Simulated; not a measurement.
# ZrSe2 (1T monolayer): band gap by G0W0 on HSE06

Wanted: the fundamental gap of ZrSe2 (1T monolayer) with a many-body correction, and what it costs.

Method: HSE06, then G0W0 on it, plane waves, PAW, in the unnamed code.

In doubt: masses and optical values from hybrid runs of this build are listed as unsure (step 3), which bears on the screening that GW takes from such a start.

### 1. Starting point

The cell holds 3 atoms: 1 Zr and 2 Se. Its edges and angles: a = 3.764 Å, b = 3.764 Å, c = 29.600 Å, α = 90.0°, β = 90.0°, γ = 120.0°. Vacuum lies along c.

The structure was relaxed with PBE-D3(BJ). The runs that relaxed it are not among those shown. The Coulomb interaction is cut off across the vacuum.

### 2. The starting point: HSE06

HSE06 mixes in a quarter of exact exchange at short range. Exchange couples all pairs of k points, which makes a full band path dear, so levels are read on the mesh and at chosen points.

This step: DFT, HSE06, plane waves, PAW; PAW set soft_1.

Contents of input.yaml:

```yaml
crystal:
  lattice:
    - [3.7636577086, 0.0, 0.0]
    - [-1.8818288543, 3.2594231868, 0.0]
    - [0.0, 0.0, 29.6]
  atoms:
    - { symbol: Zr, position: [0.0, 0.0, 0.5] }
    - { symbol: Se, position: [0.3333333333, 0.6666666667, 0.5536515702] }
    - { symbol: Se, position: [0.6666666667, 0.3333333333, 0.4463484298] }
  periodic: [true, true, false]
kpoints:
  mp_grid: { grid: [6, 6, 1] }
  band_path:
    path: [[0.0, 0.0, 0.0], [0.5, 0.0, 0.0], [0.3333333333, 0.3333333333, 0.0]]
    npoints: 1
hamiltonian:
  xc: hse06
  pseudopotentials: { kind: paw, paw: { folder: soft_1 } }
scf:
  occupations: { method: fixed }
  n_extra_bands: 5
output:
  eigenvalues: true
```

Run with:

```sh
$ dft run input.yaml --threads 8 --pin off --max-ram 17510MiB --backend cpu --events-out ev --progress --plain --runs-dir out
```

Numbers of over 12 decimals in the logs are rounded to 6 here.

Output:

```text
scf.n_extra_bands = 5 over 22 filled bands (N_el = 44.0): the run solves 27 bands
Engine: dft, aarch64-unknown-linux-gnu
Pseudopotentials: kind: paw
Pseudopotential: Zr, paw, valence charge 12, recommended cutoff 420 eV (normal), soft_1/Zr.paw
Pseudopotential: Se, paw, valence charge 16, recommended cutoff 420 eV (normal), soft_1/Se.paw
Functional definition: HSE06
  parameter a = 0.25
  parameter omega = 0.11/bohr
  exchange = pbe_x - a*pbe_x_sr(omega) + a*exact_x_sr(omega)
  correlation = pbe_c
davidson cushion auto → on  (no smearing: the cushion is to keep the highest requested band from converging to the state above it; pin scf.eigensolver.cushion to override)
Crystal: 3 atoms, lattice volume = 363.114 Å³
Basis set: ecut = 420 eV, 7131 PW (Γ)
Bands: 27, of which v1, the nominal top of the filled ones, is band 22 counted from 1 (21 counted from 0)
Symmetry: 12 space group operations
Space group: P-3m1 (ITA 164), of the structure as read, at distance tolerance 7.1e-5 Å
k-points: 7 of 36
Non-local potential: Zr, projectors of the file, l = 0: 3, l = 1: 2, l = 2: 2, l = 3: 1
Non-local potential: Se, projectors of the file, l = 0: 2, l = 1: 2, l = 2: 3, l = 3: 1
PAW form: soft (Blöchl's): semilocal exchange-correlation on the pseudo side does not see the compensation charge
PAW frozen core: Zr, regenerated for the run's functional, and the local potential with it (the file was generated under x = pbe(κ = 0.804, μ = 0.219515), c = pbe(β = 0.066725))
PAW frozen core: Se, regenerated for the run's functional, and the local potential with it (the file was generated under x = pbe(κ = 0.804, μ = 0.219515), c = pbe(β = 0.066725))
PAW one-centre angular grid: Zr, 590 points (default); XC on 64 Gauss nodes
PAW one-centre angular grid: Se, 590 points (default); XC on 64 Gauss nodes
Initial density: superposition of atomic densities (neutral atoms: chi_scale 0, normalization atom)
Initial wavefunctions: pseudopotential atomic-orbital guess
Functional: x = pbe(κ = 0.804, μ = 0.219515), c = pbe(β = 0.066725), warm-up for x = pbe(κ = 0.804, μ = 0.219515) + 0.25 (exact − pbe) at short range (hse, ω = 0.207870 Å⁻¹), c = pbe(β = 0.066725); HSE06 as pw.x's `hse` composes it (authors' and Libxc's form: `xc: wpbeh`)
iter 1 solved again at ethr=4.02e-3 eV; its pass at ethr=1.00e-1 eV (dr2=1.77e0 eV) is discarded
SCF iter   1: F=—  HF=-15126.557664 eV  |F-HF|=—  |Δ(HF+E_count)|=         —  Δρ=1.76e-2  dr2=1.75e0  ethr=4.02e-3  ⟨swp⟩=4.3  Hψ=1023  notcnv=0
preconditioner: auto → none  [insulator: Δε(μ)=1.008 eV  Ē_g=8.382 eV  n_scr=18 (ndim 8)  ℏωp=7.8 eV  f_vac=0.761]
SCF iter   2: F=—  HF=-15126.175231 eV  |F-HF|=—  |Δ(HF+E_count)|=   3.82e-1  Δρ=9.24e-3  dr2=6.46e-1  ethr=3.98e-3  ⟨swp⟩=3.0  Hψ=507  notcnv=0
SCF iter   3: F=—  HF=-15126.156667 eV  |F-HF|=—  |Δ(HF+E_count)|=   1.86e-2  Δρ=6.52e-3  dr2=4.80e-1  ethr=1.47e-3  ⟨swp⟩=4.7  Hψ=496  notcnv=0
SCF iter   4: F=—  HF=-15126.088027 eV  |F-HF|=—  |Δ(HF+E_count)|=   6.86e-2  Δρ=3.32e-3  dr2=7.78e-2  ethr=1.09e-3  ⟨swp⟩=2.0  Hψ=420  notcnv=0
iter 5 solved again at ethr=3.42e-6 eV; its pass at ethr=1.77e-4 eV (dr2=1.50e-3 eV) is discarded
SCF iter   5: F=—  HF=-15126.081220 eV  |F-HF|=—  |Δ(HF+E_count)|=   6.81e-3  Δρ=7.70e-4  dr2=1.48e-3  ethr=3.42e-6  ⟨swp⟩=4.1  Hψ=980  notcnv=0  defer=1
SCF iter   6: F=—  HF=-15126.081331 eV  |F-HF|=—  |Δ(HF+E_count)|=   1.11e-4  Δρ=1.51e-4  dr2=7.17e-5  ethr=3.36e-6  ⟨swp⟩=3.1  Hψ=460  notcnv=0
SCF iter   7: F=-15126.081346 eV  HF=-15126.081349 eV  |F-HF|=3.44e-6  |Δ(HF+E_count)|=   1.84e-5  Δρ=3.58e-5  dr2=5.56e-6  ethr=1.63e-7  ⟨swp⟩=4.0  Hψ=558  notcnv=0
SCF 1 stopped early in 7 iterations: F = -15126.081346 eV  dr2 = 5.56e-6
  greatest PAW one-centre occupation: 1.000 electrons in one spin orbital (limit 2), on the Se atom at site 2 (counted from 0), in its partial waves of l = 2
Initial density: handed on by an earlier stage of this run
Initial wavefunctions: those handed on with the density
Functional: x = pbe(κ = 0.804, μ = 0.219515) + 0.25 (exact − pbe) at short range (hse, ω = 0.207870 Å⁻¹), c = pbe(β = 0.066725); HSE06 as pw.x's `hse` composes it (authors' and Libxc's form: `xc: wpbeh`)
Exchange kernel: α = 0.2500, screened, ω = 0.2079 Å⁻¹, Wigner–Seitz truncation, v(0) = 1046.5738 eV·Å³, q-mesh 6×6×1, nearest image of the exchange supercell L = 22.58 Å, pair-density grid 18×18×125, without the augmentation charges, whose exchange is taken in its separable form by FFT convolution over the k-point mesh (sized by the pseudopotential files, 24×24×200 at the most), smooth part of the exact exchange by density-matrix convolution
Frozen-core exchange: fock
SCF iter   1: F=—  HF=-15131.742626 eV  |F-HF|=—  |Δ(HF+E_count)|=         —  Δρ=4.33e-3  dr2=2.37e-1  ethr=1.26e-7  ⟨swp⟩=11.6  Hψ=1137  notcnv=0
preconditioner: auto → none  [insulator: Δε(μ)=1.262 eV  Ē_g=9.393 eV  n_scr=18 (ndim 8)  ℏωp=7.8 eV  f_vac=0.769]
SCF iter   2: F=—  HF=-15131.683048 eV  |F-HF|=—  |Δ(HF+E_count)|=   5.96e-2  Δρ=9.68e-4  dr2=1.05e-2  ethr=1.26e-7  ⟨swp⟩=8.1  Hψ=928  notcnv=0  defer=1
SCF iter   3: F=—  HF=-15131.694438 eV  |F-HF|=—  |Δ(HF+E_count)|=   1.14e-2  Δρ=3.92e-4  dr2=1.03e-3  ethr=1.26e-7  ⟨swp⟩=5.7  Hψ=872  notcnv=0  defer=2
SCF iter   4: F=—  HF=-15131.694233 eV  |F-HF|=—  |Δ(HF+E_count)|=   2.06e-4  Δρ=8.59e-5  dr2=1.22e-4  ethr=1.26e-7  ⟨swp⟩=4.1  Hψ=662  notcnv=0
SCF iter   5: F=—  HF=-15131.694707 eV  |F-HF|=—  |Δ(HF+E_count)|=   4.74e-4  Δρ=1.28e-4  dr2=2.33e-4  ethr=1.03e-7  ⟨swp⟩=4.7  Hψ=612  notcnv=0
SCF iter   6: F=—  HF=-15131.694662 eV  |F-HF|=—  |Δ(HF+E_count)|=   4.50e-5  Δρ=3.29e-5  dr2=2.08e-5  ethr=1.03e-7  ⟨swp⟩=3.4  Hψ=497  notcnv=0
SCF iter   7: F=-15131.694658 eV  HF=-15131.694659 eV  |F-HF|=1.75e-7  |Δ(HF+E_count)|=   3.44e-6  Δρ=4.62e-6  dr2=4.35e-6  ethr=3.79e-8  ⟨swp⟩=3.7  Hψ=475  notcnv=0
SCF 2 stopped early in 7 iterations: F = -15131.694658 eV  dr2 = 4.35e-6
hybrid outer 1: dexx = +1.596e-2 eV, tail = 1.23e-4 eV
Exchange kernel: α = 0.2500, screened, ω = 0.2079 Å⁻¹, Wigner–Seitz truncation, v(0) = 1046.5738 eV·Å³, q-mesh 6×6×1, nearest image of the exchange supercell L = 22.58 Å, pair-density grid 18×18×125, without the augmentation charges, whose exchange is taken in its separable form by FFT convolution over the k-point mesh (sized by the pseudopotential files, 24×24×200 at the most), smooth part of the exact exchange by density-matrix convolution
Frozen-core exchange: fock
SCF iter   1: F=—  HF=-15131.694959 eV  |F-HF|=—  |Δ(HF+E_count)|=         —  Δρ=2.33e-5  dr2=1.17e-6  ethr=1.40e-6  ⟨swp⟩=2.4  Hψ=423  notcnv=0
preconditioner: auto → none  [insulator: Δε(μ)=1.063 eV  Ē_g=9.172 eV  n_scr=18 (ndim 8)  ℏωp=7.8 eV  f_vac=0.769]
SCF iter   2: F=—  HF=-15131.694961 eV  |F-HF|=—  |Δ(HF+E_count)|=   2.46e-6  Δρ=1.33e-5  dr2=4.10e-7  ethr=2.43e-9  ⟨swp⟩=4.9  Hψ=765  notcnv=0
SCF iter   3: F=—  HF=-15131.694961 eV  |F-HF|=—  |Δ(HF+E_count)|=   1.08e-7  Δρ=5.91e-6  dr2=1.49e-7  ethr=6.95e-10  ⟨swp⟩=3.0  Hψ=545  notcnv=0
SCF iter   4: F=-15131.694962 eV  HF=-15131.694962 eV  |F-HF|=9.69e-9  |Δ(HF+E_count)|=   7.74e-7  Δρ=2.34e-6  dr2=1.31e-8  ethr=8.51e-11  ⟨swp⟩=5.3  Hψ=741  notcnv=0  defer=1
SCF 3 converged in 4 iterations: F = -15131.694962 eV  dr2 = 1.31e-8
hybrid outer 2: dexx = +1.062e-6 eV, tail = 7.07e-8 eV, Δε = 2.16e-3 eV (about 1.04e-4 eV left of the loop's levels)
the search or the solves at the SCF's close seem to have found levels that the self-consistency loop had missed (the run counts 2). By its estimate they hold under 1e-12 electrons; where the run keeps them, the occupations were computed again with them
NSCF: frozen V_eff on 3 k-points
hybrid SCF converged: 2 outer / 11 inner (+7 warm-up), last move |dexx| = 1.06e-6 eV, tail = 7.07e-8 eV
Stability not checked: this state was not tested for a lower state beside it, because the functional holds exact exchange (a hybrid, or Hartree-Fock), whose exchange loop this test does not read (fock_operator; see scf.lower_state_search)
Free energy (F): -15131.694962 eV
Frozen-core exchange: fock
Harris-Foulkes:  -15131.694962 eV  (|F-HF|=9.69e-9)
Internal energy: -15131.694962 eV  (E = F + TS)
E sigma→0 (E₀):  -15131.694962 eV
Fermi energy:    -6.088108 eV
--- Per-component energies (eV) ---
  E_band       = -1648.941177
  E_kinetic    = 534.918424
  E_local      = -88066.435468  (includes V_loc(G=0)·N_el)
  E_nonlocal   = -640.206120
  E_hartree    = 43736.638645
  E_xc         = -262.662330
  E_vxc        = -291.664268  (∫ρ·V_xc dr)
  E_exx        = -168.026814  (= α·E_x^exact, valence–valence)
  E_paw        = -7119.311376  (= ΣΔE_a)
  E_vpaw       = -322.779741  (= ΣTr[D̂ρ^β])
  E_aug_tail   = -0.000787  (compensation charges beyond the density's cutoff)
  E_ewald      = 36855.926911
  E_core_change = -2.536046  (= ΣΔE_core)
  E_smearing   = -0.000000  (= −TS)
  E_closure    = 0.000000  (closes the sum)
  Σ components = -15131.694962   (vs F -15131.694962, Δ=-3.64e-12)
--- Band table (eV; the first three rows and the last of 7) ---
  k-point 0: bands = [... 18 lower, -8.9050, -7.3972, -6.0881, -6.0881, -4.2327, -4.2327, -3.6000, -0.7970, ... 1 higher]
  k-point 1: bands = [... 18 lower, -8.7888, -7.8349, -6.9449, -6.7849, -4.3083, -3.4261, -3.0841, -1.7042, ... 1 higher]
  k-point 2: bands = [... 18 lower, -9.1367, -8.7583, -7.4417, -7.2890, -4.8122, -2.7206, -2.4429, -0.9725, ... 1 higher]
  k-point 6: bands = [... 18 lower, -9.9730, -8.5187, -8.5187, -8.4013, -3.3368, -2.7660, -2.7660, -0.8156, ... 1 higher]
  the weakly bound empty levels are not read free of the cell's end (exact_exchange)
```

Run time: 40 s. Hardware: 8 threads of Arm Neoverse V1, shared host; peak memory 5.2 GiB; 4.7 min of CPU time.

In the SCF lines HF is the Harris–Foulkes energy and dr2 the Hartree energy of the density residual, in eV; the loop may stop once dr2 is under the threshold and the program's other checks hold. Hψ counts applications of the Hamiltonian.

This step gave:

```yaml
gap: 1.063 eV
valence_top_at: Γ
conduction_bottom_at: M
least_direct_gap: 1.855 eV
cell_height: 29.60 Å
thickness_between_outer_atoms: 3.176 Å
ionisation_potential_top_face: 6.088 eV
electron_affinity_top_face: 5.025 eV
exact_exchange_fraction: 0.25
```

The gap is indirect, with the least direct gap 0.79 eV higher.

### 3. One-shot GW

G0W0 replaces the xc potential by the self-energy, built once from these orbitals. Only a window of levels is corrected, while the sums run over the empty bands that the input names. This step takes PAW set soft_1 files.

This step: G0W0 on HSE06, plane waves, PAW; PAW set soft_1.

input.yaml, the sections that differ from step 2:

```yaml
kpoints:
  mp_grid: { grid: [6, 6, 1] }
scf:
  occupations: { method: fixed }
gw:
  n_empty_bands: 248
  ecut_chi: 45
  qp_bands: [v2, c2]
  qp_kpoints: band_edges
  screening: { model: contour_deformation }
# crystal, hamiltonian: as in step 2
# output: removed
```

Output:

```text
[...]
Crystal: 3 atoms, lattice volume = 363.114 Å³
Basis set: ecut = 420 eV, 7131 PW (Γ)
Bands: 27, of which v1, the nominal top of the filled ones, is band 22 counted from 1 (21 counted from 0)
[... 1 set-up line as in the run before ...]
[...]
k-points: 7 of 36
[...]
SCF iter   7: F=-15126.081346 eV  HF=-15126.081349 eV  |F-HF|=3.44e-6  |Δ(HF+E_count)|=   1.84e-5  Δρ=3.58e-5  dr2=5.56e-6  ethr=1.63e-7  ⟨swp⟩=4.0  Hψ=558  notcnv=0
SCF 1 stopped early in 7 iterations: F = -15126.081346 eV  dr2 = 5.56e-6
[...]
Frozen-core exchange: fock
SCF iter   1: F=—  HF=-15131.742626 eV  |F-HF|=—  |Δ(HF+E_count)|=         —  Δρ=4.33e-3  dr2=2.37e-1  ethr=1.26e-7  ⟨swp⟩=11.6  Hψ=1137  notcnv=0
[...]
SCF iter   7: F=-15131.694658 eV  HF=-15131.694659 eV  |F-HF|=1.75e-7  |Δ(HF+E_count)|=   3.44e-6  Δρ=4.61e-6  dr2=4.35e-6  ethr=3.79e-8  ⟨swp⟩=3.7  Hψ=475  notcnv=0
SCF 2 stopped early in 7 iterations: F = -15131.694658 eV  dr2 = 4.35e-6
hybrid outer 1: dexx = +1.596e-2 eV, tail = 1.23e-4 eV
[...]
Frozen-core exchange: fock
SCF iter   1: F=—  HF=-15131.694959 eV  |F-HF|=—  |Δ(HF+E_count)|=         —  Δρ=2.33e-5  dr2=1.17e-6  ethr=1.40e-6  ⟨swp⟩=2.4  Hψ=423  notcnv=0
[...]
SCF iter   4: F=-15131.694962 eV  HF=-15131.694962 eV  |F-HF|=9.68e-9  |Δ(HF+E_count)|=   7.74e-7  Δρ=2.34e-6  dr2=1.31e-8  ethr=8.35e-11  ⟨swp⟩=5.3  Hψ=744  notcnv=0  defer=1
SCF 3 converged in 4 iterations: F = -15131.694962 eV  dr2 = 1.31e-8
[...]
NSCF: frozen V_eff on 7 k-points
Exchange-term sweep: 0 of 7 (spin, k) points
Exchange-term sweep: 1 of 7 (spin, k) points
Exchange-term sweep: 2 of 7 (spin, k) points
Exchange-term sweep: 3 of 7 (spin, k) points
Exchange-term sweep: 4 of 7 (spin, k) points
Exchange-term sweep: 5 of 7 (spin, k) points
Exchange-term sweep: 6 of 7 (spin, k) points
Exchange-term sweep: 7 of 7 (spin, k) points
G₀W₀ screening: q 1/7
[... further progress lines ...]
[...]
Free energy (F): -15131.694962 eV
Frozen-core exchange: fock
[...]
Internal energy: -15131.694962 eV  (E = F + TS)
E sigma→0 (E₀):  -15131.694962 eV
Fermi energy:    -6.088109 eV
[...]
--- Band table (eV; the first three rows and the last of 7) ---
  k-point 0: bands = [... 18 lower, -8.9050, -7.3972, -6.0881, -6.0881, -4.2327, -4.2327]
  k-point 1: bands = [... 18 lower, -8.7888, -7.8349, -6.9449, -6.7849, -4.3083, -3.4261]
  k-point 2: bands = [... 18 lower, -9.1367, -8.7583, -7.4417, -7.2890, -4.8122, -2.7206]
  k-point 6: bands = [... 18 lower, -9.9730, -8.5187, -8.5187, -8.4013, -3.3368, -2.7660]
  the weakly bound empty levels are not read free of the cell's end (exact_exchange)
  guard bands above this table: 3 of the run's 27 bands. The solve was not asked for them (output.publish_guard_bands: true or output.eigenvalues: true publishes all)
--- G₀W₀: contour deformation, 7 samples at zero and on the imaginary axis and 2 off it, 36 q-points, 248 empty bands' worth ---
  eigenvalues of the whole cell's RPA ε∞ on this k-mesh (on a slab, of 1 + 4πα/V) = 1.1640, 3.3567, 3.3567; static W/v taken at q = 0 is 0.505235
  gw.qp_kpoints: band_edges: 6 of 7 stored k-points solved, in 1 pass; an edge of the gap read off the rows below is read off those points alone
    valence top: of the k-points left out ik 6 came nearest to being solved in a further pass, in band 22 (counted from 1, as in the quasiparticle table): it holds the edge there only if its correction is more favourable than any solved in that band by at least 2.313 eV; those differ by 0.080 eV
    conduction bottom: of the k-points left out ik 6 came nearest to being solved in a further pass, in band 23 (counted from 1, as in the quasiparticle table): it holds the edge there only if its correction is more favourable than any solved in that band by at least 1.678 eV; those differ by 0.056 eV
    ik  band        ε_KS         Σx   Σc(E_QP)       V_xc       Z   E_QP_lin       E_QP  E_QP is
     0    21     -6.0881   -17.5152     1.5215   -16.0998  0.7553    -5.9823    -5.9820  root
     0    22     -6.0881   -17.5152     1.5215   -16.0998  0.7553    -5.9823    -5.9820  root
     0    23     -4.2327   -10.1149    -4.2935   -15.0241  0.7373    -3.6025    -3.6170  root
     0    24     -4.2327   -10.1149    -4.2935   -15.0241  0.7373    -3.6025    -3.6170  root
     1    21     -6.9449   -16.8831     1.8697   -15.0242  0.7441    -6.9341    -6.9341  root
     1    22     -6.7849   -16.9629     1.4068   -15.6235  0.7476    -6.7177    -6.7175  root
     1    23     -4.3083    -9.8537    -4.0762   -14.5181  0.7397    -3.7068    -3.7199  root
     1    24     -3.4261   -10.5573    -4.3858   -15.5465  0.7244    -2.8067    -2.8227  root
     2    21     -7.4417   -17.1193     1.9967   -15.1526  0.7348    -7.4116    -7.4116  root
     2    22     -7.2890   -17.2181     1.7647   -15.5004  0.7430    -7.2421    -7.2420  root
     2    23     -4.8122    -9.5192    -3.7905   -13.8737  0.7460    -4.2370    -4.2482  root
     2    24     -2.7206   -10.4879    -4.9800   -16.0574  0.7095    -2.1152    -2.1312  root
     3    21     -7.8396   -17.0148     2.1259   -14.8856  0.7303    -7.8429    -7.8429  root
     3    22     -7.3069   -17.4524     1.9367   -15.5617  0.7442    -7.2610    -7.2609  root
     3    23     -5.0253    -9.6387    -3.6492   -13.8583  0.7476    -4.4438    -4.4550  root
     3    24     -2.4973   -10.7279    -5.2642   -16.6050  0.7077    -1.8658    -1.8844  root
     4    21     -7.9936   -16.8655     1.7592   -15.1744  0.7255    -7.9257    -7.9254  root
     4    22     -7.0642   -17.2763     1.9304   -15.3857  0.7410    -7.0245    -7.0244  root
     4    23     -3.9008    -9.7092    -4.3916   -14.6604  0.7297    -3.3285    -3.3413  root
     4    24     -3.5624   -10.0097    -3.9520   -14.5355  0.7333    -2.9743    -2.9886  root
     5    21     -8.4074   -17.0783     2.0956   -15.0323  0.7173    -8.3578    -8.3578  root
     5    22     -7.8018   -17.1933     2.1093   -15.1096  0.7296    -7.7762    -7.7762  root
     5    23     -4.0923    -9.9082    -3.9721   -14.4505  0.7368    -3.5087    -3.5221  root
     5    24     -2.8383   -10.1192    -4.7115   -15.4026  0.7146    -2.2530    -2.2664  root
```

Run time: 3 min. Hardware: 8 threads; peak memory 8.9 GiB; 22 min of CPU time.

This step gave:

```
bands summed                                 : 270
plane waves in the screening matrix          : 237
q-points in the mesh                         : 36
G0W0 gap on the mesh                         : 1.527 eV
k of the valence top                         : 0, 0, 0
k of the conduction bottom                   : 0, -0.5, 0
starting gap on the mesh                     : 1.063 eV
Z at the valence top                         : 0.7553
Z at the conduction bottom                   : 0.7476
least direct G0W0 gap on the computed points : 2.365 eV
```

The gap on the mesh goes from 1.06 eV to 1.53 eV, a correction of +0.46 eV. Between the two edge states, bare exchange in place of the xc potential would open the gap by 5.64 eV, and correlation takes back 5.17 eV.

Limits: finite bands, cutoff and mesh; coarse mesh for a sheet; no spin-orbit coupling. v1 is the top filled band, c1 the lowest empty one. The levels before and after the correction (eV, zero at the valence-band top of each column):

```
       conduction bottom  valence top
HSE06               1.06         0.00
 G0W0               1.53         0.00
```

```
               level  occupation  energy (eV)
HSE06        Γ v2-v1           2        0.000
HSE06        Γ c1-c2           0        1.855
HSE06  (0 -0.5 0) v2           2       -1.751
HSE06  (0 -0.5 0) v1           2       -1.219
HSE06  (0 -0.5 0) c1           0        1.063
HSE06  (0 -0.5 0) c2           0        3.591
 G0W0        Γ v2-v1           2        0.000
 G0W0        Γ c1-c2           0        2.365
 G0W0  (0 -0.5 0) v2           2       -1.861
 G0W0  (0 -0.5 0) v1           2       -1.279
 G0W0  (0 -0.5 0) c1           0        1.527
 G0W0  (0 -0.5 0) c2           0        4.098
```

How the two edges are built up, in eV (the quasiparticle level is the starting level plus Σx plus Σc less Vxc):

```
 run               edge  start      Σx     Σc     Vxc     Z     QP
G0W0        valence top  -6.09  -17.52   1.52  -16.10  0.76  -5.98
G0W0  conduction bottom  -5.03   -9.64  -3.65  -13.86  0.75  -4.46
```

For a hybrid start, Vxc holds its share of exact exchange.

### 4. Outcome

| Quantity | Value |
| --- | --- |
| HSE06 gap | 1.06 eV, indirect |
| G0W0 gap on the mesh | 1.53 eV, from k = Γ to k = (0.000, -0.500, 0.000) |
| GW settings | 6×6×1 mesh, 248 empty bands, screening to 45 eV, PAW set soft_1 files |
| known limits | not at the basis limit; coarse mesh for a sheet; no spin-orbit coupling |

In words: G0W0 changes the gap by +0.46 eV, from 1.06 eV to 1.53 eV on the mesh: the valence edge shifts by +0.11 eV and the conduction edge by +0.57 eV on the run's own scale; in a sheet such absolute shifts are far from their band limit. Z is 0.76 and 0.75 at the edges, as usual for well-defined quasiparticles. The GW step took 3 min, about 4.5 times the 40 s of the HSE06 step. Bands and cutoff are finite, so the gap is not at the basis limit. The miss can reach some tenths of an eV and take either sign; the mesh is an error of its own. The mesh in the plane is coarse for a sheet; gap and any exciton binding can still move on denser ones. The many-body steps are scalar-relativistic: spin-orbit coupling is not in them.

[Paths, hosts, dates, memory and timing lines, banners, echoed tables and standing remarks are left out of the program output.]

[Logs are printed without paths, hosts, clocks, repeated set-up lines and the standing remarks that a program may print on its own settings, such as how far it seeks lower states.]

[Runs of the session that timed out or met a known fault of the program may be left out.]

[Cells called generated may have been cut or substituted from an entry of the Crystallography Open Database or the Materials Project.]

[Hosts, paths, dates, database ids (printed as entryN), source tags and the programs' standing remarks are cut or masked in the printed files.]
